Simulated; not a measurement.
# Liquid aqueous KCl at 298 K (187 atoms): cost and accuracy of settings, part 2 of 3

Aim: see how far forces, energy, pressure and gap of liquid aqueous KCl at 298 K (187 atoms) move when the settings change, and what each change costs. A setting counts as converged where the r.m.s. difference of forces stays under 1 % of the r.m.s. force.

Kohn-Sham DFT, PBE, PAW (set soft_2), plane waves.

The cell: 59 O, 118 H, 5 K and 5 Cl. The network of contacts between molecules at the start is that of the classical potential that made the cell. The functional has no dispersion term. Only the Γ point is sampled, in a cell whose shortest periodic width is 13 Å.

So far. Step 4 (JTH PAW set (1380 eV)): Forces differ from the reference by 26 meV/Å r.m.s., 4.7 % of their size; the pressure by +0.14 GPa and the gap by -0.0064 eV. It took 66 s and 12 cycles; the reference's time can't be set against it, since the two runs asked for unlike analyses. Step 5 (Functional revPBE): Forces differ from the reference by 52 meV/Å r.m.s., 9.5 % of their size; the pressure by +0.98 GPa and the gap by +0.23 eV.

### 6. Functional PBE0

PBE0 mixes in a quarter of exact exchange at all ranges.

This step: Kohn-Sham DFT, PBE0, PAW (set soft_2), plane waves.

The input, input.yaml:

```yaml
crystal:
  lattice:
    - [12.67501, 0.0, 0.0]
    - [0.0, 12.67501, 0.0]
    - [0.0, 0.0, 12.67501]
  atoms:
    [... the 187 atom lines of step 2 ...]
kpoints:
  mp_grid: { grid: [1, 1, 1] }
hamiltonian:
  xc: pbe0
scf:
  occupations: { method: gaussian, width: 0.025 }
output:
  forces: true
  stress: true
  populations: true
  dos:
    method: { smearing: { sigma: 0.08 } }
    de: 0.1
    projected: { site_lists: { Cl: [Cl], H: [H], K: [K], O: [O] } }
  eigenvalues: true
```

Launch:

```
> dft run input.yaml --threads 16 --pin off --max-ram 31232MiB --backend cpu --events-out ev --progress --plain --runs-dir out
```

Numbers of over 12 decimals in the logs are rounded to 6 here.

The log of the run:

```text
Warning: output.stress: scf.convergence.dr2_threshold = 1e-7 eV (the SCF's general default) is looser than the 1.6e-9 eV advised for a printed stress (1e-10 eV for each atom of the cell: 187, of which 16 are counted). What an SCF threshold leaves in a stress goes as its square root, and in the free energy as the threshold itself, and one threshold admits the most on a small cell: [...]
Warning: output.stress: scf.exx.energy_threshold = 1e-6 eV is looser than the 1.6e-7 eV advised for a stress under a hybrid functional (1e-8 eV for each atom of the cell: 187, of which 16 are counted). Every SCF of the exchange loop can meet its threshold on dr2 while the loop round them stops early: [...]
[...]
Crystal: 187 atoms, lattice volume = 2036.315 Å³
Basis set: ecut = 420 eV, 39607 PW (Γ), exchange–correlation on 180×180×180 points (8 copies of the dense FFT grid, shifted against one another)
Bands: 463, of which v1, the nominal top of the filled ones, is band 276 counted from 1 (275 counted from 0)
Symmetry: 1 space group operations
[...]
k-points: 1
[...]
SCF iter   1: F=—  HF=-48478.937736 eV  |F-HF|=—  |Δ(HF+E_count)|=         —  Δρ=2.85e-3  dr2=2.25e-1  ethr=1.77e-3  ⟨swp⟩=15.0  Hψ=2723  notcnv=0
[...]
SCF iter   4: F=-48478.814679 eV  HF=-48478.816045 eV  |F-HF|=1.37e-3  |Δ(HF+E_count)|=   5.76e-3  Δρ=2.89e-4  dr2=1.37e-3  ethr=1.28e-6  ⟨swp⟩=6.0  Hψ=842  notcnv=0  defer=10
SCF 1 stopped early in 4 iterations: F = -48478.814679 eV  dr2 = 1.37e-3
[...]
Frozen-core exchange: fock
SCF iter   1: F=—  HF=-48484.870411 eV  |F-HF|=—  |Δ(HF+E_count)|=         —  Δρ=5.11e-3  dr2=3.81e-1  ethr=2.48e-6  ⟨swp⟩=14.0  Hψ=2622  notcnv=0
[...]
SCF iter   5: F=—  HF=-48484.951198 eV  |F-HF|=—  |Δ(HF+E_count)|=   3.41e-3  Δρ=1.92e-4  dr2=6.44e-4  ethr=5.47e-8  ⟨swp⟩=7.0  Hψ=1173  notcnv=0
SCF iter   6: F=-48484.950989 eV  HF=-48484.951016 eV  |F-HF|=2.76e-5  |Δ(HF+E_count)|=   1.82e-4  Δρ=4.95e-5  dr2=4.00e-5  ethr=5.47e-8  ⟨swp⟩=4.0  Hψ=990  notcnv=0
SCF 2 stopped early in 6 iterations: F = -48484.950989 eV  dr2 = 4.00e-5
  Residual-converged pass: ⟨swp⟩=4.0  Hψ=1117  notcnv=0  max |occ|·‖R‖ = 4.6e-6 eV (tolerance 6.7e-6 eV)  dr2=4.05e-5  dr2_onsite=1.47e-6  max |Δocc| = 0.0e0
[...]
hybrid outer 1: dexx = +2.146e-1 eV, tail = 2.80e-4 eV
Frozen-core exchange: fock
SCF iter   1: F=—  HF=-48484.949955 eV  |F-HF|=—  |Δ(HF+E_count)|=         —  Δρ=3.23e-5  dr2=7.91e-6  ethr=2.54e-7  ⟨swp⟩=19.0  Hψ=1524  notcnv=0
[...]
SCF iter   5: F=—  HF=-48484.949961 eV  |F-HF|=—  |Δ(HF+E_count)|=   1.01e-8  Δρ=1.38e-6  dr2=3.33e-8  ethr=1.30e-11  ⟨swp⟩=5.0  Hψ=1003  notcnv=0  defer=5
SCF iter   6: F=-48484.949961 eV  HF=-48484.949961 eV  |F-HF|=1.32e-9  |Δ(HF+E_count)|=   9.54e-9  Δρ=3.27e-7  dr2=2.00e-9  ethr=5.45e-12  ⟨swp⟩=5.0  Hψ=802  notcnv=0
SCF 3 converged in 6 iterations: F = -48484.949961 eV  dr2 = 2.00e-9
[...]
hybrid outer 2: dexx = +5.714e-6 eV, tail = 5.42e-8 eV, Δε = 2.62e-3 eV (about 3.95e-5 eV left of the loop's levels), ΔF = 3.06e-3 eV/Å (tail 2.15e-4)
hybrid SCF converged: 2 outer / 12 inner (+4 warm-up), last move |dexx| = 5.71e-6 eV, tail = 5.42e-8 eV
Stability not checked: this state was not tested for a lower state beside it, because the functional holds exact exchange (a hybrid, or Hartree-Fock), whose exchange loop this test does not read (fock_operator; see scf.lower_state_search)
Free energy (F): -48484.949962 eV
Frozen-core exchange: fock
[...]
Internal energy: -48484.949962 eV  (E = F + TS)
E sigma→0 (E₀):  -48484.949962 eV
Fermi energy:    -0.038140 eV
[...]
Σ components = -48484.949962   (vs F -48484.949962, Δ=0.00e0)
--- Forces (eV/Å), atoms counted from 1 ---
  atom   1  O      0.59310905     0.75713907     0.08954358
  atom   2  H      0.74141592    -1.14262987    -0.50371754
  atom   3  H     -0.96748764     0.63834274     0.44818537
  atom   4  O     -1.43329703     0.52162890     0.15167937
[...]
atom 187  Cl     0.46594982    -0.04947174    -0.24969757
  max |Σ_I F_I| component: 1.47e-4 eV/Å
--- Stress (GPa, compression-positive) ---
       -3.187863       0.416382      -0.481226
        0.416382      -3.489030       0.088506
       -0.481226       0.088506      -3.168134
  P = ⅓ Tr σ = -3.2817 GPa (-32.817 kbar)
--- Band table (eV) ---
[...]
--- Löwdin populations: 187 sites ---
  site symbol       q [e]
     0      O      6.6913
     1      H      0.6389
     2      H      0.6067
[...]
186     Cl      7.5663
  spilling = 0.009811 (of n_electrons = 552.000000)
```

Elapsed: 2.4 min, on 16 threads of Arm Neoverse V2, shared host; peak memory 7.3 GiB.

The program notes that the exchange threshold is loose for the stress and the SCF threshold is loose for the stress.

Forces differ from the reference by 349 meV/Å r.m.s., 64 % of their size; the pressure by -2.0 GPa and the gap by +2.6 eV. It took 2.4 min and 16 cycles; the reference's time can't be set against it, since the two runs asked for unlike analyses.

### 7. Cutoff 300 eV

The basis is cut, and this run measures the price in accuracy. It goes from 420 to 300 eV.

This step: Kohn-Sham DFT, PBE, PAW (set soft_2), plane waves.

Changes to input.yaml since step 6:

```diff
@@ -10,3 +10,3 @@
 hamiltonian:
-  xc: pbe0
+  xc: pbe
 scf:
@@ -22 +22,3 @@
   eigenvalues: true
+basis:
+  ecutwfc: "300 eV"
```

The log of the run:

```text
Warning: basis.ecutwfc = 300 eV is below the records' recommended 420 eV, and the density's cutoff is lower with it unless basis.ecutrho_ratio is high enough to keep the records' density cutoff: compare with a run at a higher cutoff
[...]
Crystal: 187 atoms, lattice volume = 2036.315 Å³
Basis set: ecut = 300 eV, 23871 PW (Γ), exchange–correlation on 144×144×144 points (8 copies of the dense FFT grid, shifted against one another)
Bands: 463, of which v1, the nominal top of the filled ones, is band 276 counted from 1 (275 counted from 0)
Symmetry: 1 space group operations
[...]
k-points: 1
[...]
SCF iter   1: F=—  HF=-48446.009825 eV  |F-HF|=—  |Δ(HF+E_count)|=         —  Δρ=1.53e-2  dr2=1.20e0  ethr=1.77e-3  ⟨swp⟩=6.0  Hψ=2150  notcnv=0  defer=100
[...]
SCF iter  10: F=-48445.922518 eV  HF=-48445.922518 eV  |F-HF|=2.98e-9  |Δ(HF+E_count)|=   1.67e-9  Δρ=6.06e-7  dr2=8.15e-9  ethr=1.81e-11  ⟨swp⟩=15.0  Hψ=2939  notcnv=0
SCF 1 converged in 10 iterations: F = -48445.922518 eV  dr2 = 8.15e-9
[...]
SCF converged after 10 iterations
Free energy (F): -48445.922518 eV
[...]
Internal energy: -48445.922518 eV  (E = F + TS)
E sigma→0 (E₀):  -48445.922518 eV
Fermi energy:    0.460516 eV
[...]
--- Forces (eV/Å), atoms counted from 1 ---
  atom   1  O      0.08110898     0.38701633    -0.25600024
  atom   2  H      0.66029102    -0.61410290    -0.24744972
  atom   3  H     -0.43770210     0.47037766     0.50684292
  atom   4  O     -0.89883329     0.07657818     0.30854060
  atom   5  H     -0.04263200    -0.43499526    -0.04108647
  atom   6  H      0.63003005     0.24940467    -0.36340135
  atom   7  O     -0.51788489     0.11997924     0.31368301
  atom   8  H     -0.20537936    -0.85541713    -0.00021642
  atom   9  H      0.69785046     0.58365739    -0.03552616
  atom  10  O      0.21512336    -0.15917629     0.00228689
  atom  11  H     -1.01831884    -0.16184220     0.14305146
  atom  12  H      0.51634349    -0.15310191    -0.04142414
  atom  13  O      0.24961660     0.40583450    -0.12970212
  atom  14  H     -0.06663509    -0.85075502    -0.66565769
[...]
atom 186  Cl     0.25203518     0.13355521     0.23129183
  atom 187  Cl     0.46814857    -0.05912877    -0.25631002
  max |Σ_I F_I| component: 1.02e-4 eV/Å
--- Stress (GPa, compression-positive) ---
       -1.330596       0.390418      -0.395346
        0.390418      -1.453805       0.059000
       -0.395346       0.059000      -1.309455
  P = ⅓ Tr σ = -1.3646 GPa (-13.646 kbar)
--- Band table (eV) ---
[...]
--- Löwdin populations: 187 sites ---
  site symbol       q [e]
     0      O      6.6827
     1      H      0.6443
     2      H      0.6129
[...]
186     Cl      7.5294
  spilling = 0.009490 (of n_electrons = 552.000000)
```

The job ended after 6.7 s (16 threads; peak memory 2 GiB).

The program notes that the cutoff lies under the one recommended for these potentials.

Forces differ from the reference by 18 meV/Å r.m.s., 3.3 % of their size, over a tolerance of 1 %; the energy by +176 meV/atom, the pressure by -0.13 GPa and the gap by -0.042 eV. The setting is coarser than the default on purpose.

### 8. Dispersion D3(BJ)+ATM

Semilocal functionals miss long-range dispersion, so a term for it is added. Such a term doesn't depend on the density, so the levels stay.

This step: Kohn-Sham DFT, PBE+D3(BJ) with three-body term, PAW (set soft_2), plane waves.

Changes to input.yaml since step 7:

```diff
@@ -11,2 +11,3 @@
   xc: pbe
+  dispersion: d3bjatm
 scf:
@@ -18,3 +19,3 @@
   dos:
-    method: { smearing: { sigma: 0.08 } }
+    method: { smearing: { sigma: 0.1 } }
     de: 0.1
@@ -22,3 +23 @@
   eigenvalues: true
-basis:
-  ecutwfc: "300 eV"
```

The log of the run:

```text
[...]
Crystal: 187 atoms, lattice volume = 2036.315 Å³
Basis set: ecut = 420 eV, 39607 PW (Γ), exchange–correlation on 180×180×180 points (8 copies of the dense FFT grid, shifted against one another)
Bands: 463, of which v1, the nominal top of the filled ones, is band 276 counted from 1 (275 counted from 0)
Symmetry: 1 space group operations
[...]
k-points: 1
[...]
SCF iter   1: F=—  HF=-48486.615926 eV  |F-HF|=—  |Δ(HF+E_count)|=         —  Δρ=2.91e-3  dr2=2.25e-1  ethr=1.77e-3  ⟨swp⟩=6.0  Hψ=2158  notcnv=0  defer=103
[...]
SCF iter   8: F=—  HF=-48486.470609 eV  |F-HF|=—  |Δ(HF+E_count)|=   1.13e-6  Δρ=4.09e-6  dr2=2.85e-7  ethr=2.21e-10  ⟨swp⟩=2.0  Hψ=551  notcnv=0  defer=183
SCF iter   9: F=-48486.470609 eV  HF=-48486.470609 eV  |F-HF|=1.26e-9  |Δ(HF+E_count)|=   1.39e-8  Δρ=1.16e-6  dr2=2.32e-8  ethr=1.81e-11  ⟨swp⟩=16.0  Hψ=2994  notcnv=0
SCF 1 converged in 9 iterations: F = -48486.470609 eV  dr2 = 2.32e-8
[...]
SCF converged after 9 iterations
Free energy (F): -48486.470609 eV
[...]
Internal energy: -48486.470609 eV  (E = F + TS)
E sigma→0 (E₀):  -48486.470609 eV
Fermi energy:    0.474363 eV
[...]
Σ components = -48486.470609   (vs F -48486.470609, Δ=0.00e0)
--- Forces (eV/Å), atoms counted from 1 ---
  atom   1  O      0.11875328     0.39507462    -0.23926673
  atom   2  H      0.65313115    -0.60018143    -0.23926401
  atom   3  H     -0.40227397     0.45697112     0.50653121
  atom   4  O     -0.91841853     0.11136770     0.35851662
[...]
atom 187  Cl     0.45639055    -0.06298085    -0.24492148
  max |Σ_I F_I| component: 1.58e-5 eV/Å
--- Stress (GPa, compression-positive) ---
       -1.814638       0.419316      -0.392728
        0.419316      -1.971305       0.081672
       -0.392728       0.081672      -1.768682
  P = ⅓ Tr σ = -1.8515 GPa (-18.515 kbar)
--- Band table (eV) ---
[...]
--- Löwdin populations: 187 sites ---
  site symbol       q [e]
     0      O      6.6691
     1      H      0.6485
     2      H      0.6179
[...]
186     Cl      7.5310
  spilling = 0.009877 (of n_electrons = 552.000000)
```

The job ended after 10 s (16 threads; peak memory 3 GiB).

Forces differ from the reference by 3.2 meV/Å r.m.s., 0.58 % of their size; the pressure by -0.62 GPa.

### 9. Other settings

Changed here: hamiltonian.dispersion = "d4", hamiltonian.pseudopotentials.kind = "paw" and hamiltonian.pseudopotentials.source = "dft".

This step: Kohn-Sham DFT, PBE+D4, PAW (dft set), plane waves.

Changes to input.yaml since step 8:

```diff
@@ -11,3 +11,4 @@
   xc: pbe
-  dispersion: d3bjatm
+  dispersion: d4
+  pseudopotentials: { kind: paw, source: dft }
 scf:
```

The log of the run:

```text
[...]
Crystal: 187 atoms, lattice volume = 2036.315 Å³
Basis set: ecut = 930 eV, 131299 PW (Γ), exchange–correlation on 288×288×288 points (8 copies of the dense FFT grid, shifted against one another)
Bands: 463, of which v1, the nominal top of the filled ones, is band 276 counted from 1 (275 counted from 0)
Symmetry: 1 space group operations
[...]
k-points: 1
[...]
SCF iter   1: F=—  HF=-48549.411490 eV  |F-HF|=—  |Δ(HF+E_count)|=         —  Δρ=1.03e-1  dr2=2.06e2  ethr=3.10e-3  ⟨swp⟩=7.0  Hψ=2444  notcnv=0  defer=112
[...]
SCF iter  11: F=—  HF=-48484.380201 eV  |F-HF|=—  |Δ(HF+E_count)|=   5.59e-7  Δρ=2.79e-6  dr2=1.28e-7  ethr=2.25e-10  ⟨swp⟩=2.0  Hψ=551  notcnv=0  defer=183
SCF iter  12: F=-48484.380201 eV  HF=-48484.380201 eV  |F-HF|=9.26e-9  |Δ(HF+E_count)|=   6.65e-8  Δρ=1.16e-6  dr2=2.29e-8  ethr=1.81e-11  ⟨swp⟩=18.0  Hψ=3865  notcnv=0
WARN: dispersion: an atom stands within reach of a switch of its C6 between two reference coordination numbers of its element: through that C6 alone, e_disp changes by 0.025 eV or more while the distances to its neighbours run over a stretch of 0.05 Å that contains this geometry (sites counted from 0 in the run's list of atoms or, [...]
SCF 1 converged in 12 iterations: F = -48484.380201 eV  dr2 = 2.29e-8
[...]
SCF converged after 12 iterations
Free energy (F): -48484.380201 eV
[...]
Internal energy: -48484.380201 eV  (E = F + TS)
E sigma→0 (E₀):  -48484.380201 eV
Fermi energy:    0.469718 eV
[...]
Σ components = -48484.380201   (vs F -48484.380201, Δ=0.00e0)
--- Forces (eV/Å), atoms counted from 1 ---
  atom   1  O      0.14211496     0.41291343    -0.22389188
  atom   2  H      0.65656397    -0.62076904    -0.24969567
  atom   3  H     -0.43038127     0.46454699     0.50259695
  atom   4  O     -0.94681450     0.12904113     0.34480330
[...]
atom 187  Cl     0.44625036    -0.05551082    -0.24828138
  max |Σ_I F_I| component: 4.32e-5 eV/Å
--- Stress (GPa, compression-positive) ---
       -1.837142       0.417602      -0.401245
        0.417602      -2.001321       0.083047
       -0.401245       0.083047      -1.794446
  P = ⅓ Tr σ = -1.8776 GPa (-18.776 kbar)
--- Band table (eV) ---
[...]
--- Löwdin populations: 187 sites ---
  site symbol       q [e]
     0      O      6.6674
     1      H      0.6495
     2      H      0.6175
[...]
186     Cl      7.5251
  spilling = 0.010103 (of n_electrons = 552.000000)
```

Elapsed: 37 s, on 16 threads; peak memory 9.3 GiB; 9.3 min of CPU time.

The program notes that the dispersion model switches parameters near this geometry.

Forces differ from the reference by 16 meV/Å r.m.s., 2.8 % of their size; the pressure by -0.64 GPa and the gap by +0.0059 eV. It took 37 s and 12 cycles; the reference's time can't be set against it, since the two runs asked for unlike analyses. The program warns that the dispersion model switches parameters near this geometry, so part of the change in forces and pressure may be an artefact.

### 10. Cost against change

Each row is set against the plane-wave reference (Kohn-Sham DFT, PBE, PAW (set soft_2), plane waves; r.m.s. force component 0.549 eV/Å). Energies are set beside the reference only for runs with its functional, potentials and electron count. The program adds a Pulay correction for the finite basis to its stress, so pressure follows the cutoff otherwise than in a code without one. Times are for 16 threads of Arm Neoverse V2, shared host. The reference's time includes grids, which some other runs skip.

```
                                                                                                                          run  Δ force, r.m.s. (meV/Å)  share of r.m.s. force (%)  Δ energy (meV/atom)  Δ pressure (GPa)  Δ gap (eV)  cycles     time  host memory (GiB)
                                                                                                                    reference                        -                          -                    -                 -           -       9     10 s                3.0
                                                                                                                cutoff 500 eV                     5.88                       1.07                -3.86           -0.0319      8.0e-4       9     12 s                3.7
                                                                                                        JTH PAW set (1380 eV)                     25.8                       4.69                    -             0.139     -0.0064      12     66 s                 17
                                                                                                            functional revPBE                     52.0                       9.48                    -             0.979       0.226       9    9.9 s                3.0
                                                                                                              functional PBE0                      349                       63.6                    -             -2.05        2.57      16  2.4 min                7.3
                                                                                                                cutoff 300 eV                     18.3                       3.34                  176            -0.132     -0.0417      10    6.7 s                2.0
                                                                                                        dispersion D3(BJ)+ATM                     3.18                      0.579                    -            -0.619           0       9     10 s                3.0
hamiltonian.dispersion = "d4", hamiltonian.pseudopotentials.kind = "paw" and hamiltonian.pseudopotentials.source = "dft" ‡                     15.6                       2.84                    -            -0.645      0.0059      12     37 s                9.3
```

‡ The program warns that the dispersion model switches parameters near this geometry, so part of these differences may be an artefact.

(Part 2 of 3 ends here.)

[Logs are printed without paths, hosts, clocks, repeated set-up lines and the standing remarks that a program may print on its own settings, such as how far it seeks lower states.]

[Hosts, paths, dates, database ids (printed as entryN), source tags and the programs' standing remarks are cut or masked in the printed files.]
